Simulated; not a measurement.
# Simulated STM of Fe(211)

Wanted: filled- and empty-state images of Fe(211).

Calculated with an electronic-structure code; plane-wave DFT, PBE, built-in PAW, in the first sound run; inputs show where later runs differ.

## (1) Set-up

The cell holds 8 atoms: 8 Fe. Cell: a = 2.485 Å, b = 4.059 Å, c = 25.202 Å, α = 90.0°, β = 90.0°, γ = 90.0°. Vacuum lies along c.

## (2) Relaxing the slab

The structure is relaxed first, because levels and dipoles at a surface follow the positions of the outer atoms.

File input.yaml:

```yaml
crystal:
  lattice:
    - [2.48549291, 0.0, 0.0]
    - [0.0, 4.05879292, 0.0]
    - [0.0, 0.0, 25.2017081554]
  atoms:
    - { symbol: Fe, position: [0.0, 0.5, 0.3372787252], spin: 2.5 }
    - { symbol: Fe, position: [0.33333333, 0.0, 0.383770518], spin: 2.5 }
    - { symbol: Fe, position: [0.66666667, 0.5, 0.4302623108], spin: 2.5 }
    - { symbol: Fe, position: [0.0, 0.0, 0.4767541036], spin: 2.5 }
    - { symbol: Fe, position: [0.33333333, 0.5, 0.5232458964], spin: 2.5 }
    - { symbol: Fe, position: [0.66666667, 0.0, 0.5697376892], spin: 2.5 }
    - { symbol: Fe, position: [0.0, 0.5, 0.616229482], spin: 2.5 }
    - { symbol: Fe, position: [0.33333333, 0.0, 0.6627212748], spin: 2.5 }
magnetization:
  spin_polarized: true
kpoints:
  mp_grid: { grid: [11, 7, 1] }
hamiltonian:
  xc: pbe
scf:
  occupations: { method: fermi_dirac, width: 0.1 }
  convergence: { dr2_threshold: 1.0e-08 }
efield:
  axis: 3
  dipole_correction: true
  ramp_position: 0.97
  ramp_width: 0.06
relax:
  f_tol: 0.015
  max_steps: 90
  constraints: [{ sites: [0, 1] }]
output:
  write_potential: true
  write_density: true
  volumetric_format: npy
```

Command:

```
$ dft run input.yaml --threads 4 --pin off --max-ram 6144MiB --backend cpu --events-out ev --progress --plain --runs-dir out
```

Numbers of over 12 decimals in the logs are rounded to 6 here.

The program printed:

```text
Engine: dft, aarch64-unknown-linux-gnu
Pseudopotentials: kind: paw
Pseudopotential: Fe, paw, valence charge 16, recommended cutoff 420 eV (normal), Fe.paw
Functional definition: PBE
  parameter kappa = 0.804
  parameter beta = 0.066725
  exchange = pbe_x(kappa = kappa, mu = beta*pi^2/3)
  correlation = pbe_c(beta = beta)
Crystal: 8 atoms, lattice volume = 254.237 Å³
Basis set: ecut = 420 eV, 4909 PW (Γ), exchange–correlation on 36×60×360 points (8 copies of the dense FFT grid, shifted against one another)
Bands: 89, of which v1, the nominal top of the filled ones, is band 64 counted from 1 (63 counted from 0)
Symmetry: 2 space group operations
k-points: 24 of 77 (time reversal used)
Non-local potential: Fe, projectors of the file, l = 0: 3, l = 1: 2, l = 2: 3, l = 3: 1
PAW form: soft (Blöchl's): semilocal exchange-correlation on the pseudo side does not see the compensation charge
PAW one-centre angular grid: Fe, 590 points (default); XC on 64 Gauss nodes
Initial density: superposition of atomic densities (neutral atoms: chi_scale 0, normalization atom)
Starting moments: Σ|m| = 20 μB on 8 of 8 sites
Initial wavefunctions: pseudopotential atomic-orbital guess
Functional: x = pbe(κ = 0.804, μ = 0.219515), c = pbe(β = 0.066725)
SCF iter   1: F=—  HF=-35839.338970 eV  |F-HF|=—  |Δ(HF+E_count)|=         —  Δρ=4.54e-2 (↑1.72e-2 ↓4.54e-2)  dr2=2.20e1  dr2_m=1.13e0  M=19.430 μB ∫|m|=19.663 μB  β_m=1.00  ethr=3.10e-3  p=0.000 e·Å  D=6.39e-14 V/Å  ΔV_dip=-0.00 eV  dr2_dipole=3.30e-8  V_vac-E_F(+/−)=7.53/7.53 eV  ⟨swp⟩=9.4  Hψ=21006  notcnv=0  defer=146
Mixer restart at iter 1: flushing history
efield: sawtooth ramp at fractional position 0.9700 (set: `efield.ramp_position`, or a place that a band, a saddle search or an elastic batch's reference lends), width 0.0600; the density the first Hamiltonian is built on has a dipole p = 0.000 e·Å; the dipole correction subtracts the counter field D = 6.39e-14 V/Å, which shifts the + side's vacuum level by -0.00 eV against the − side's; the planar-averaged density in the ramp window peaks in size at 3.5e-5 e/Å³
preconditioner: auto → LDOS  [metal: Δε(μ)=0.003 eV  Ē_g=6.476 eV  σ=0.100 eV  W_gap=0.01  n_scr=48 (ndim 8)  ℏωp=18.6 eV  f_vac=0.555  D(μ)=9.41/eV (n_scr^D=64)]
spin=Collinear: LDOS preconditioning applied to the charge; magnetization (m = ρ↑ − ρ↓) channel mixes plain (no charge-response kernel on spin).
SCF iter   2: F=—  HF=-35836.453985 eV  |F-HF|=—  |Δ(HF+E_count)|=    2.88e0  Δρ=1.43e-2 (↑1.43e-2 ↓1.04e-2)  dr2=3.51e0  dr2_m=1.66e-1  M=19.565 μB ∫|m|=20.230 μB  β_m=0.34  ethr=3.10e-3  p=0.000 e·Å  D=3.50e-5 V/Å  ΔV_dip=-0.00 eV  dr2_dipole=9.62e-5  V_vac-E_F(+/−)=6.02/6.03 eV  ⟨swp⟩=3.0  Hψ=8199  notcnv=0  defer=276
density mixer auto → msr1: a metal under ldos (density of states about μ 2.78 of a free-electron gas's, 48 screened modes)
SCF iter   3: F=—  HF=-35838.513002 eV  |F-HF|=—  |Δ(HF+E_count)|=    2.06e0  Δρ=6.80e-3 (↑6.80e-3 ↓4.46e-3)  dr2=4.18e-1  dr2_m=3.43e-2  M=19.538 μB ∫|m|=20.357 μB  β_m=0.44  ethr=2.74e-3  p=-0.000 e·Å  D=-4.21e-6 V/Å  ΔV_dip=0.00 eV  dr2_dipole=2.52e-6  V_vac-E_F(+/−)=5.05/5.05 eV  ⟨swp⟩=2.4  Hψ=5761  notcnv=0  defer=283
SCF iter   4: F=—  HF=-35840.091360 eV  |F-HF|=—  |Δ(HF+E_count)|=    1.58e0  Δρ=4.42e-3 (↑4.42e-3 ↓2.60e-3)  dr2=5.48e-2  dr2_m=2.06e-2  M=19.662 μB ∫|m|=20.581 μB  β_m=0.65  ethr=3.27e-4  p=-0.000 e·Å  D=-3.78e-5 V/Å  ΔV_dip=0.00 eV  dr2_dipole=1.93e-6  V_vac-E_F(+/−)=4.34/4.34 eV  ⟨swp⟩=3.1  Hψ=7534  notcnv=0  defer=286
SCF iter   5: F=—  HF=-35840.560764 eV  |F-HF|=—  |Δ(HF+E_count)|=         —  Δρ=7.41e-3 (↑7.41e-3 ↓4.31e-3)  dr2=7.54e-2  dr2_m=7.49e-2  M=20.227 μB ∫|m|=21.143 μB  β_m=0.65  ethr=4.28e-5  p=-0.000 e·Å  D=-6.70e-5 V/Å  ΔV_dip=0.00 eV  dr2_dipole=3.44e-5  V_vac-E_F(+/−)=4.17/4.17 eV  ⟨swp⟩=2.4  Hψ=8571  notcnv=0  defer=272
SCF iter   6: F=—  HF=-35840.561955 eV  |F-HF|=—  |Δ(HF+E_count)|=   1.19e-3  Δρ=1.94e-3 (↑1.76e-3 ↓1.94e-3)  dr2=1.63e-2  dr2_m=3.45e-3  M=20.200 μB ∫|m|=21.149 μB  β_m=0.67  ethr=4.28e-5  p=0.000 e·Å  D=1.16e-5 V/Å  ΔV_dip=-0.00 eV  dr2_dipole=3.45e-5  V_vac-E_F(+/−)=4.02/4.02 eV  ⟨swp⟩=2.9  Hψ=8881  notcnv=0  defer=260
SCF iter   7: F=—  HF=-35840.568868 eV  |F-HF|=—  |Δ(HF+E_count)|=   6.91e-3  Δρ=2.02e-3 (↑2.02e-3 ↓8.05e-4)  dr2=7.45e-3  dr2_m=3.41e-3  M=20.232 μB ∫|m|=21.187 μB  β_m=0.59  ethr=1.27e-5  p=-0.000 e·Å  D=-5.93e-5 V/Å  ΔV_dip=0.00 eV  dr2_dipole=4.20e-5  V_vac-E_F(+/−)=4.04/4.04 eV  ⟨swp⟩=2.3  Hψ=8263  notcnv=0  defer=253
SCF iter   8: F=—  HF=-35840.566242 eV  |F-HF|=—  |Δ(HF+E_count)|=   2.63e-3  Δρ=3.92e-4 (↑3.92e-4 ↓3.70e-4)  dr2=1.89e-4  dr2_m=2.94e-4  M=20.236 μB ∫|m|=21.194 μB  β_m=0.70  ethr=5.82e-6  p=0.000 e·Å  D=9.97e-6 V/Å  ΔV_dip=-0.00 eV  dr2_dipole=1.05e-6  V_vac-E_F(+/−)=4.03/4.03 eV  ⟨swp⟩=2.6  Hψ=8309  notcnv=0  defer=254
SCF iter   9: F=—  HF=-35840.566386 eV  |F-HF|=—  |Δ(HF+E_count)|=   1.44e-4  Δρ=1.57e-4 (↑1.57e-4 ↓1.16e-4)  dr2=1.13e-4  dr2_m=1.71e-5  M=20.249 μB ∫|m|=21.207 μB  β_m=0.66  ethr=1.48e-7  p=-0.000 e·Å  D=-2.07e-5 V/Å  ΔV_dip=0.00 eV  dr2_dipole=4.25e-6  V_vac-E_F(+/−)=4.04/4.04 eV  ⟨swp⟩=2.6  Hψ=7881  notcnv=0  defer=253
SCF iter  10: F=—  HF=-35840.566400 eV  |F-HF|=—  |Δ(HF+E_count)|=   1.35e-5  Δρ=7.74e-5 (↑7.74e-5 ↓5.34e-5)  dr2=2.81e-5  dr2_m=4.44e-6  M=20.253 μB ∫|m|=21.210 μB  β_m=0.65  ethr=8.82e-8  p=0.000 e·Å  D=1.38e-5 V/Å  ΔV_dip=-0.00 eV  dr2_dipole=3.04e-6  V_vac-E_F(+/−)=4.04/4.04 eV  ⟨swp⟩=2.6  Hψ=7293  notcnv=0  defer=253
SCF iter  11: F=—  HF=-35840.566397 eV  |F-HF|=—  |Δ(HF+E_count)|=   2.51e-6  Δρ=3.88e-5 (↑3.88e-5 ↓3.68e-5)  dr2=6.90e-6  dr2_m=1.81e-6  M=20.254 μB ∫|m|=21.211 μB  β_m=0.62  ethr=2.20e-8  p=-0.000 e·Å  D=-4.38e-6 V/Å  ΔV_dip=0.00 eV  dr2_dipole=4.91e-7  V_vac-E_F(+/−)=4.04/4.04 eV  ⟨swp⟩=2.9  Hψ=8301  notcnv=0  defer=253
SCF iter  12: F=—  HF=-35840.566397 eV  |F-HF|=—  |Δ(HF+E_count)|=   1.55e-7  Δρ=3.56e-5 (↑3.56e-5 ↓1.37e-5)  dr2=2.02e-6  dr2_m=1.07e-6  M=20.255 μB ∫|m|=21.213 μB  β_m=0.63  ethr=5.39e-9  p=-0.000 e·Å  D=-2.01e-6 V/Å  ΔV_dip=0.00 eV  dr2_dipole=3.89e-8  V_vac-E_F(+/−)=4.04/4.04 eV  ⟨swp⟩=2.0  Hψ=5708  notcnv=0  defer=253
SCF iter  13: F=—  HF=-35840.566397 eV  |F-HF|=—  |Δ(HF+E_count)|=   3.30e-7  Δρ=1.29e-5 (↑1.29e-5 ↓6.97e-6)  dr2=4.89e-7  dr2_m=9.94e-8  M=20.255 μB ∫|m|=21.212 μB  β_m=0.59  ethr=1.58e-9  p=-0.000 e·Å  D=-2.74e-7 V/Å  ΔV_dip=0.00 eV  dr2_dipole=1.62e-10  V_vac-E_F(+/−)=4.04/4.04 eV  ⟨swp⟩=2.4  Hψ=7523  notcnv=0  defer=253
[...]
SCF iter   2: F=—  HF=-35840.639186 eV  |F-HF|=—  |Δ(HF+E_count)|=   1.21e-3  Δρ=2.71e-4 (↑2.49e-4 ↓2.71e-4)  dr2=5.28e-4  dr2_m=7.17e-6  M=19.764 μB ∫|m|=20.664 μB  β_m=0.31  ethr=8.09e-7  p=-0.006 e·Å  D=-3.99e-3 V/Å  ΔV_dip=0.10 eV  dr2_dipole=1.84e-4  V_vac-E_F(+/−)=4.16/4.06 eV  ⟨swp⟩=2.4  Hψ=8154  notcnv=0  defer=265
density mixer auto → msr1: a metal under ldos (density of states about μ 2.70 of a free-electron gas's, 48 screened modes)
SCF iter   3: F=—  HF=-35840.639191 eV  |F-HF|=—  |Δ(HF+E_count)|=   4.72e-6  Δρ=1.92e-4 (↑1.92e-4 ↓1.38e-4)  dr2=1.49e-4  dr2_m=8.70e-6  M=19.766 μB ∫|m|=20.665 μB  β_m=0.56  ethr=4.12e-7  p=-0.006 e·Å  D=-4.02e-3 V/Å  ΔV_dip=0.10 eV  dr2_dipole=4.19e-5  V_vac-E_F(+/−)=4.16/4.06 eV  ⟨swp⟩=1.0  Hψ=4273  notcnv=0  defer=265
SCF iter   4: F=—  HF=-35840.639224 eV  |F-HF|=—  |Δ(HF+E_count)|=   3.28e-5  Δρ=4.88e-5 (↑4.23e-5 ↓4.88e-5)  dr2=3.23e-5  dr2_m=1.25e-6  M=19.766 μB ∫|m|=20.666 μB  β_m=0.62  ethr=1.17e-7  p=-0.005 e·Å  D=-3.90e-3 V/Å  ΔV_dip=0.10 eV  dr2_dipole=5.29e-6  V_vac-E_F(+/−)=4.16/4.06 eV  ⟨swp⟩=2.3  Hψ=6549  notcnv=0  defer=265
SCF iter   5: F=—  HF=-35840.639230 eV  |F-HF|=—  |Δ(HF+E_count)|=   6.71e-6  Δρ=3.81e-5 (↑3.81e-5 ↓1.67e-5)  dr2=4.82e-6  dr2_m=1.06e-6  M=19.766 μB ∫|m|=20.667 μB  β_m=0.63  ethr=2.52e-8  p=-0.005 e·Å  D=-3.84e-3 V/Å  ΔV_dip=0.10 eV  dr2_dipole=9.46e-7  V_vac-E_F(+/−)=4.16/4.06 eV  ⟨swp⟩=2.0  Hψ=5728  notcnv=0  defer=265
SCF iter   6: F=—  HF=-35840.639231 eV  |F-HF|=—  |Δ(HF+E_count)|=   8.32e-7  Δρ=1.10e-5 (↑1.10e-5 ↓7.75e-6)  dr2=6.40e-7  dr2_m=7.39e-8  M=19.766 μB ∫|m|=20.667 μB  β_m=0.56  ethr=3.77e-9  p=-0.005 e·Å  D=-3.80e-3 V/Å  ΔV_dip=0.10 eV  dr2_dipole=1.10e-8  V_vac-E_F(+/−)=4.16/4.06 eV  ⟨swp⟩=3.2  Hψ=8314  notcnv=0  defer=265
SCF iter   7: F=—  HF=-35840.639231 eV  |F-HF|=—  |Δ(HF+E_count)|=   1.95e-7  Δρ=4.22e-6 (↑4.22e-6 ↓3.50e-6)  dr2=1.26e-7  dr2_m=2.30e-8  M=19.766 μB ∫|m|=20.667 μB  β_m=0.67  ethr=5.00e-10  p=-0.005 e·Å  D=-3.78e-3 V/Å  ΔV_dip=0.10 eV  dr2_dipole=3.46e-8  V_vac-E_F(+/−)=4.16/4.06 eV  ⟨swp⟩=2.3  Hψ=6457  notcnv=0  defer=265
SCF iter   8: F=—  HF=-35840.639232 eV  |F-HF|=—  |Δ(HF+E_count)|=   2.12e-7  Δρ=5.70e-6 (↑5.70e-6 ↓2.06e-6)  dr2=1.01e-7  dr2_m=1.78e-8  M=19.766 μB ∫|m|=20.667 μB  β_m=0.54  ethr=9.86e-11  p=-0.005 e·Å  D=-3.76e-3 V/Å  ΔV_dip=0.09 eV  dr2_dipole=1.98e-8  V_vac-E_F(+/−)=4.15/4.06 eV  ⟨swp⟩=2.3  Hψ=7574  notcnv=0  defer=265
SCF iter   9: F=—  HF=-35840.639232 eV  |F-HF|=—  |Δ(HF+E_count)|=   7.84e-9  Δρ=1.33e-6 (↑1.33e-6 ↓1.03e-6)  dr2=2.86e-8  dr2_m=2.33e-9  M=19.766 μB ∫|m|=20.667 μB  β_m=0.58  ethr=7.93e-11  p=-0.005 e·Å  D=-3.76e-3 V/Å  ΔV_dip=0.09 eV  dr2_dipole=6.81e-9  V_vac-E_F(+/−)=4.15/4.06 eV  ⟨swp⟩=2.2  Hψ=6334  notcnv=0  defer=265
SCF iter  10: F=—  HF=-35840.639232 eV  |F-HF|=—  |Δ(HF+E_count)|=   1.01e-8  Δρ=1.02e-6 (↑1.02e-6 ↓5.87e-7)  dr2=2.05e-9  dr2_m=1.02e-9  M=19.766 μB ∫|m|=20.667 μB  β_m=0.61  ethr=2.24e-11  p=-0.005 e·Å  D=-3.75e-3 V/Å  ΔV_dip=0.09 eV  dr2_dipole=1.52e-10  V_vac-E_F(+/−)=4.15/4.06 eV  ⟨swp⟩=2.2  Hψ=5849  notcnv=0  defer=265
SCF iter  11: F=-35840.639232 eV  HF=-35840.639232 eV  |F-HF|=7.33e-9  |Δ(HF+E_count)|=   4.09e-9  Δρ=7.05e-7 (↑6.87e-7 ↓7.05e-7)  dr2=6.92e-9  dr2_m=3.35e-10  M=19.766 μB ∫|m|=20.667 μB  ethr=1.60e-12  p=-0.005 e·Å  D=-3.75e-3 V/Å  ΔV_dip=0.09 eV  dr2_dipole=1.56e-9  V_vac-E_F(+/−)=4.15/4.06 eV  ⟨swp⟩=5.5  Hψ=24291  notcnv=0
SCF 4 converged in 11 iterations: F = -35840.639232 eV  dr2 = 6.92e-9
relax step   4: F+E_penalty+E_count = -35840.63923169 eV  Δ(F+E_penalty+E_count) = -3.392e-4 eV  max|allowed force component| = 4.623e-3 eV/Å  Δτ_max = 0.0146 Å  (11 SCF iters, accepted)
NSCF: frozen V_eff on 24 k-points
the band table was solved once a step of the walk had ended and its energy, with any forces and stress, was formed, with the checks that follow a solve (22884 applications of the Hamiltonian). They found nothing against the state; the energy, forces and stress were not computed again (output.eigenvalues in the input reference)
WARN: The output density's exchange-correlation potential varies sharply where the density is thin. Do not read a vacuum level from v_tot or v_xc, or from such a field of the output density. On a cell that repeats whose density bears no net charge and no dipole along the vacuum's axis use v_es (v_loc + v_h of the components); under efield.dipole_correction with no amplitude use v_es + v_field, which holds any externa [...]
SCF converged after 11 iterations
Magnetization: 19.7661 μB (73.8830 up, 54.1170 down)
Absolute magnetization: 20.6676 μB (∫|ρ↑−ρ↓|, with the PAW one-centre terms)
Spin contamination: 0.3507 ħ² per cell (⟨S²⟩ above its minimum at these occupations)
Per-site moments (μB) at R_I (Å): [(2.800488, 1.002699), (2.434311, 1.004351), (2.364043, 1.002699), (2.258807, 1.004351), (2.299675, 1.018413), (2.305729, 0.970545), (2.462352, 1.022794), (2.722399, 0.970545)]
Free energy (F): -35840.639232 eV
Harris-Foulkes:  -35840.639232 eV  (|F-HF|=7.33e-9)
Internal energy: -35840.332410 eV  (E = F + TS)
E sigma→0 (E₀):  -35840.485821 eV
Entropy (-TS):   -0.306821 eV (-38.353 meV/atom)
Fermi energy:    4.092027 eV
Dipole field:    D = -0.003705 V/Å  (p = -0.005206 e·Å, saw-weighted, corrected)
Work function:   Φ+ = 4.1536 eV   Φ− = 4.0602 eV
Levels:          The Fermi level and band energies are counted from a zero that moves with the ramp; work functions are not
--- Per-component energies (eV) ---
  E_band       = -3530.062712
  E_kinetic    = 2791.982911
  E_local      = -267600.025052  (includes V_loc(G=0)·N_el)
  E_nonlocal   = 1765.934124
  E_hartree    = 131562.513631
  E_xc         = -934.719870
  E_vxc        = -1202.943568  (∫ρ·V_xc dr)
  E_paw        = -10941.926049  (= ΣΔE_a)
  E_vpaw       = -2410.022137  (= ΣTr[D̂ρ^β])
  E_aug_tail   = 0.006499  (compensation charges beyond the density's cutoff)
  E_efield     = 0.000010  (sawtooth field / dipole correction)
  E_vefield    = -0.036436  (∫n·V_field dr)
  E_ewald      = 107515.901385
  E_smearing   = -0.306821  (= −TS)
  E_closure    = -0.000000  (closes the sum)
  Σ components = -35840.639232   (vs F -35840.639232, Δ=0.00e0)
--- Forces (eV/Å), atoms counted from 1 ---
  atom   1  Fe    -0.19970647     0.00000000     0.49757014
  atom   2  Fe     0.18968956     0.00000000    -0.49710090
  atom   3  Fe     0.00223883     0.00000000     0.00186810
  atom   4  Fe     0.00113873     0.00000000     0.00044866
  atom   5  Fe     0.00075200     0.00000000     0.00106821
  atom   6  Fe    -0.00102113     0.00000000    -0.00369914
  atom   7  Fe     0.00226898     0.00000000    -0.00375337
  atom   8  Fe     0.00462310     0.00000000     0.00356399
  max |Σ_I F_I| component: 3.43e-5 eV/Å
--- Band table (eV; the first three rows and the last of 48) ---
  k-point 0 ↑: bands = [... 60 lower, 2.7091, 2.7487, 2.7997, 2.9045, 2.9622, 3.0000, 3.0373, 3.0427, ... 21 higher]
  k-point 1 ↑: bands = [... 60 lower, 2.7467, 2.7556, 2.8518, 2.8821, 2.9605, 2.9792, 3.0034, 3.0297, ... 21 higher]
  k-point 2 ↑: bands = [... 60 lower, 2.7962, 2.8103, 2.8590, 2.8936, 2.9171, 2.9694, 2.9869, 3.0511, ... 21 higher]
  k-point 23 ↓: bands = [... 60 lower, 5.4095, 5.4895, 5.5270, 5.6346, 5.8006, 5.8396, 6.0947, 6.1218, ... 21 higher]
--- Relaxed structure (4 steps of the walk, 4 accepted, 0 SCFs on fresh bases) ---
  F+E_penalty+E_count = -35840.63923169 eV   max|allowed force component| = 4.623e-3 eV/Å
  atoms:
    - { symbol: Fe, position: [0.0, 0.5, 0.3372787252] }
    - { symbol: Fe, position: [0.33333333, 0.0, 0.383770518] }
    - { symbol: Fe, position: [0.667868, 0.5, 0.427999] }
    - { symbol: Fe, position: [-0.0032918, 0.0, 0.474499] }
    - { symbol: Fe, position: [0.324557, 0.5, 0.519965] }
    - { symbol: Fe, position: [0.659750, 0.0, 0.565427] }
    - { symbol: Fe, position: [-0.023124, 0.5, 0.612514] }
    - { symbol: Fe, position: [0.364917, 0.0, 0.654144] }
```

The job ended after 3.3 min (4 threads of Arm Neoverse V2, shared host; peak memory 1.2 GiB; 13 min of CPU time).

The steps of the relaxation:

```tsv
step	energy less that of the first step (eV)	largest force component (eV/Å)
1	0.0000	0.6352
2	-0.0533	0.3025
3	-0.0725	0.0361
4	-0.0728	0.0046
```

Forces are held to the 2 operations that the run works with; a distortion that breaks them can't arise in this run.

The atoms that moved most (Å):

```tsv
atom	dx	dy	dz	length
Fe8	0.079	0.000	-0.216	0.230
Fe6	-0.017	0.000	-0.109	0.110
Fe7	-0.057	0.000	-0.094	0.110
Fe5	-0.022	0.000	-0.083	0.086
Fe4	-0.008	0.000	-0.057	0.057
Fe3	0.003	0.000	-0.057	0.057
```

This step gave:

```yaml
energy_at_zero_smearing: -35840.4858 eV
total_moment: 19.77 μB
site_moments: 2.800, 2.434, 2.364, 2.259, 2.300, 2.306, 2.462, 2.722 μB
work_function_upper_face: 4.154 eV
work_function_lower_face: 4.060 eV
dipole_along_the_normal: -0.005206 e·Å
step_between_the_vacuum_levels: 0.09337 eV
```

Site moment by atom:

```tsv
atom	site moment (μB)
Fe1	2.80
Fe2	2.43
Fe3	2.36
Fe4	2.26
Fe5	2.30
Fe6	2.31
Fe7	2.46
Fe8	2.72
```

The relaxation took 4 steps and lowered the energy by 0.073 eV; the largest force on the free atoms ends at 0.0046 eV/Å.

The work function of the upper face is 4.15 eV.

[end of part 1 of 3]

[Logs are printed without paths, hosts, clocks, repeated set-up lines and the standing remarks that a program may print on its own settings, such as how far it seeks lower states.]

[Hosts, paths, dates, database ids (printed as entryN), source tags and the programs' standing remarks are cut or masked in the printed files.]
